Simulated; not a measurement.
# What other settings do to the phonons of BaPbS3 (model cell, started as cubic perovskite with Pb in the octahedra)

Wanted: the effect of changed and faulty phonon settings on BaPbS3 (model cell, started as cubic perovskite with Pb in the octahedra).

Method: DFT PBEsol, scalar-relativistic, plane waves, PAW; PAW set soft_1.

Most raw output is cut from this account.

The structure was built from a prototype and need not be the compound's stable phase.

### Step 1. Starting point

Symmetry: Pm-3m, No. 221, cubic system. Conventional cell: a = 5.156 Å, b = 5.156 Å, c = 5.156 Å, α = 90.00°, β = 90.00°, γ = 90.00°. Nearest to Ba lie 12 S at 3.65 Å. Nearest to Pb lie 6 S at 2.58 Å. Nearest to S lie 2 Pb at 2.58 Å and 4 Ba at 3.65 Å. Farther neighbours and most contacts between anions are not listed.

As a file:

```cif
data_structure
_symmetry_space_group_name_H-M 'Pm-3m'
_symmetry_Int_Tables_number 221
_cell_length_a 5.1560
_cell_length_b 5.1560
_cell_length_c 5.1560
_cell_angle_alpha 90.000
_cell_angle_beta 90.000
_cell_angle_gamma 90.000
_cell_volume 137.07
loop_
_atom_site_label
_atom_site_type_symbol
_atom_site_symmetry_multiplicity
_atom_site_Wyckoff_symbol
_atom_site_fract_x
_atom_site_fract_y
_atom_site_fract_z
_atom_site_occupancy
Ba1 Ba 1 a 0.00000 0.00000 0.00000 1
Pb1 Pb 1 b 0.50000 0.50000 0.50000 1
S1 S 3 c 0.50000 0.50000 0.00000 1
```

### Step 2. Linear response at the zone centre

The cell comes from relaxations at this level that are not shown. The zone centre comes first: it holds the modes that light can see, as far as symmetry allows. No field response is asked, since the mesh shows no gap.

File input.yaml:

```yaml
crystal:
  lattice:
    - [5.1559839981, 0.0, 0.0]
    - [0.0, 5.1559839981, 0.0]
    - [0.0, 0.0, 5.1559839981]
  atoms:
    - { symbol: Ba, position: [0.0, 0.0, 0.0] }
    - { symbol: Pb, position: [0.5, 0.5, 0.5] }
    - { symbol: S, position: [0.5, 0.5, 0.0] }
    - { symbol: S, position: [0.5, 0.0, 0.5] }
    - { symbol: S, position: [0.0, 0.5, 0.5] }
kpoints:
  mp_grid: { grid: [8, 8, 8] }
hamiltonian:
  xc: pbesol
  pseudopotentials: { kind: paw, paw: { folder: soft_1 }, xc_functional: pbe }
scf:
  occupations: { method: methfessel_paxton, width: 0.2 }
output:
  eigenvalues: true
phonons:
  method: dfpt
```

Command:

```console
> dft run input.yaml --threads 4 --pin off --max-ram 16384MiB --backend cpu --events-out ev --progress --plain --runs-dir out
```

The job ended after 51 s (4 threads of Arm Neoverse V2, shared host; peak memory 1.7 GiB).

This step gave:

| Quantity | Value |
| --- | --- |
| volume per atom | 27.41 Å³ |
| gap on the k-mesh | 0 eV |
| sum-rule residual before enforcement | 4.62e-5 eV/Å² |
| point group | m-3m |
| highest optical mode at the zone centre (no LO-TO term) | 317.1 cm⁻¹ |
| lowest optical zone-centre mode | -69.29 cm⁻¹ |

Patterns of degenerate modes are one choice out of their space. Modes at Γ, with each element's share of the kinetic energy (negative means imaginary):

```tsv
mode	frequency (cm⁻¹)	symmetry	Ba %	Pb %	S %
1	-69.3	T1u	16	4	80
2	-69.3	T1u	16	4	80
3	-69.3	T1u	16	4	80
4	-54.1	T2u	0	0	100
5	-54.1	T2u	0	0	100
6	-54.1	T2u	0	0	100
7	0.0	acoustic	31	47	22
8	0.0	acoustic	31	47	22
9	0.0	acoustic	31	47	22
10	34.8	T1u	53	41	6
11	34.8	T1u	53	41	6
12	34.8	T1u	53	41	6
13	317.1	T1u	0	8	92
14	317.1	T1u	0	8	92
15	317.1	T1u	0	8	92
```

Displacements in mode 3 (-69.3 cm⁻¹), the largest set to 1:
```
Ba1 -0.06 -0.04 -0.31
Pb2 -0.02 -0.01 -0.12
S3   0.20  0.12  0.12
S4   0.20  0.01  1.00
S5   0.02  0.12  1.00
```

Displacements in mode 14 (317.1 cm⁻¹), the largest set to 1:
```
Ba1 -0.01  0.00  0.00
Pb2 -0.12  0.00  0.00
S3  -0.11  0.00  0.00
S4  -0.11  0.00  0.00
S5   1.00  0.00  0.00
```

Before it was imposed, the acoustic sum rule was missed by 4.6e-5 eV/Å². Small misses are needed for a sound result but don't prove that mesh and cutoff are converged. The lowest optical mode is imaginary, 69.3i cm⁻¹, so the energy falls along it.

### Step 3. Response at finite wavevector

Stability and thermal properties need the whole zone. Linear response on a 2×2×2 q mesh gives force constants as far as a supercell of that size would.

Changes to input.yaml since step 2:

```diff
@@ -22 +22,8 @@
   method: dfpt
+  qmesh: [2, 2, 2]
+  temperatures: { t_max: 1000, t_step: 50 }
+  qpath:
+    path:
+      - [[0.0, 0.0, 0.0], [0.0, 0.5, 0.0], [0.5, 0.5, 0.0], [0.0, 0.0, 0.0], [0.5, 0.5, 0.5], [0.0, 0.5, 0.0]]
+      - [[0.5, 0.5, 0.5], [0.5, 0.5, 0.0]]
+    npoints: 10
```

It took 3.7 min on 4 threads; peak memory 1.4 GiB; 14 min of CPU time.

Numbers from this step:

| Property | Result |
| --- | --- |
| sum-rule residual before enforcement | 4.61e-5 eV/Å² |
| lowest frequency on the path | -103.4 cm⁻¹ |
| highest frequency on the path or at a solved wavevector | 324.9 cm⁻¹ |
| lowest mode on the q mesh (acoustic modes at Γ apart) | -103.4 cm⁻¹ |

Frequencies (cm⁻¹) solved at each irreducible wavevector; negative means imaginary. Frequencies by wavevector, by row:

```tsv
q in reciprocal lattice units	star	mode 1	mode 2	mode 3	mode 4	mode 13	mode 14	mode 15
0 0 0	1	-69.3	-69.3	-69.3	-54.1	317.1	317.1	317.1
0 0 -0.5	3	-52.1	-52.1	-43.3	-42.2	273.5	321	321
0 -0.5 -0.5	3	-94.6	-69.7	-69.7	-16.4	274.4	291.2	324.9
-0.5 -0.5 -0.5	1	-103.4	-103.4	-103.4	-55	273.7	273.7	323.4
```

Symmetry leaves 4 wavevectors to solve. The lowest mode among them, the acoustic zeros apart, lies at q = (-0.5, -0.5, -0.5) and is imaginary, 103.4i cm⁻¹, so the energy falls along it.

### Step 4. Test: three SCF iterations

The change under test: three SCF iterations. The ground state may not be reached. Against the base run the input also has no q mesh.

input.yaml, the sections that differ from step 3:

```yaml
scf:
  occupations: { method: methfessel_paxton, width: 0.2 }
  max_iter: 3
phonons:
  method: dfpt
# crystal, kpoints, hamiltonian, output: as in step 3
```

The job ended after 8 s (4 threads; peak memory 0.62 GiB).

The run stopped without converging, so none of its numbers is a property of the system.

The fault put into the input: too few SCF iterations.

### Step 5. Test: Gaussian smearing 0.01 eV

The change under test: Gaussian smearing 0.01 eV. Smearing changes how the states near the Fermi level or the gap screen a displacement.

input.yaml, the sections that differ from step 4:

```yaml
scf:
  occupations: { method: gaussian, width: 0.01 }
phonons:
  method: dfpt
  qmesh: [2, 2, 2]
  temperatures: { t_max: 1000, t_step: 50 }
  qpath:
    path:
      - [[0.0, 0.0, 0.0], [0.0, 0.5, 0.0], [0.5, 0.5, 0.0], [0.0, 0.0, 0.0], [0.5, 0.5, 0.5], [0.0, 0.5, 0.0]]
      - [[0.5, 0.5, 0.5], [0.5, 0.5, 0.0]]
    npoints: 10
# crystal, kpoints, hamiltonian, output: as in step 4
```

The job ended after 3.5 min (4 threads; peak memory 1.4 GiB).

Numbers from this step:

| Property | Result |
| --- | --- |
| sum-rule residual before enforcement | 2.76e-5 eV/Å² |
| lowest frequency on the path | -98.25 cm⁻¹ |
| highest frequency on the path or at a solved wavevector | 325 cm⁻¹ |
| highest optical mode at the zone centre (no LO-TO term) | 320.5 cm⁻¹ |
| lowest optical zone-centre mode | -65.89 cm⁻¹ |
| lowest mode on the q mesh (acoustic modes at Γ apart) | -98.25 cm⁻¹ |

Frequencies (cm⁻¹) solved at each irreducible wavevector; negative means imaginary. Frequencies by wavevector, by row:

```tsv
q in reciprocal lattice units	star	mode 1	mode 2	mode 3	mode 4	mode 13	mode 14	mode 15
0 0 0	1	-65.9	-65.9	-65.9	-43.5	320.5	320.5	320.5
0 0 -0.5	3	-43.9	-43.9	-37.3	-37.3	272.5	322.6	322.6
0 -0.5 -0.5	3	-91.4	-61.8	-61.8	-6.1	280.6	282.4	324.9
-0.5 -0.5 -0.5	1	-98.2	-98.2	-98.2	-63.9	281.9	281.9	300.2
```

Patterns of degenerate modes are one choice out of their space. Modes at Γ, with each element's share of the kinetic energy (negative means imaginary):

```tsv
mode	frequency (cm⁻¹)	symmetry	Ba %	Pb %	S %
1	-65.9	T1u	18	3	79
2	-65.9	T1u	18	3	79
3	-65.9	T1u	18	3	79
4	-43.5	T2u	0	0	100
5	-43.5	T2u	0	0	100
6	-43.5	T2u	0	0	100
7	0.0	acoustic	31	47	22
8	0.0	acoustic	31	47	22
9	0.0	acoustic	31	47	22
10	36.4	T1u	51	42	7
11	36.4	T1u	51	42	7
12	36.4	T1u	51	42	7
13	320.5	T1u	0	8	92
14	320.5	T1u	0	8	92
15	320.5	T1u	0	8	92
```

With Gaussian smearing 0.01 eV the modes on the same q mesh, paired by rank, move by up to 51.4 cm⁻¹.

### Step 6. What came out

| Item | Value |
| --- | --- |
| highest optical mode at the zone centre (no LO-TO term), base | 317 cm⁻¹ |
| lowest optical zone-centre mode, base | -69.3 cm⁻¹ |
| highest optical mode at the zone centre (no LO-TO term), Gaussian smearing 0.01 eV | 320 cm⁻¹ |
| lowest optical zone-centre mode, Gaussian smearing 0.01 eV | -65.9 cm⁻¹ |

**Reading.** With three SCF iterations the run did not converge: too few SCF iterations. With Gaussian smearing 0.01 eV the modes on the same q mesh, paired by rank, move by up to 51.4 cm⁻¹. The base run itself has imaginary modes: it ran to its end, but the structure is not a minimum. With no gap, or one that is small against the smearing, the frequencies hang on the k mesh and the smearing, most of all near Kohn anomalies. Spin-orbit coupling is left out, which can matter for the heavy elements here. The PAW files were made for PBE and serve the other functionals too. A phonon run warned that its eigensolver left some bands unconverged in a pass. The starting cell was built on a prototype and not taken from a measurement, so the phase need not exist. These are harmonic frequencies at zero temperature: anharmonic shifts, linewidths and thermal expansion are left out.

[Logs are printed without paths, hosts, clocks, repeated set-up lines and the standing remarks that a program may print on its own settings, such as how far it seeks lower states.]

[Hosts, paths, dates, database ids (printed as entryN), source tags and the programs' standing remarks are cut or masked in the printed files.]
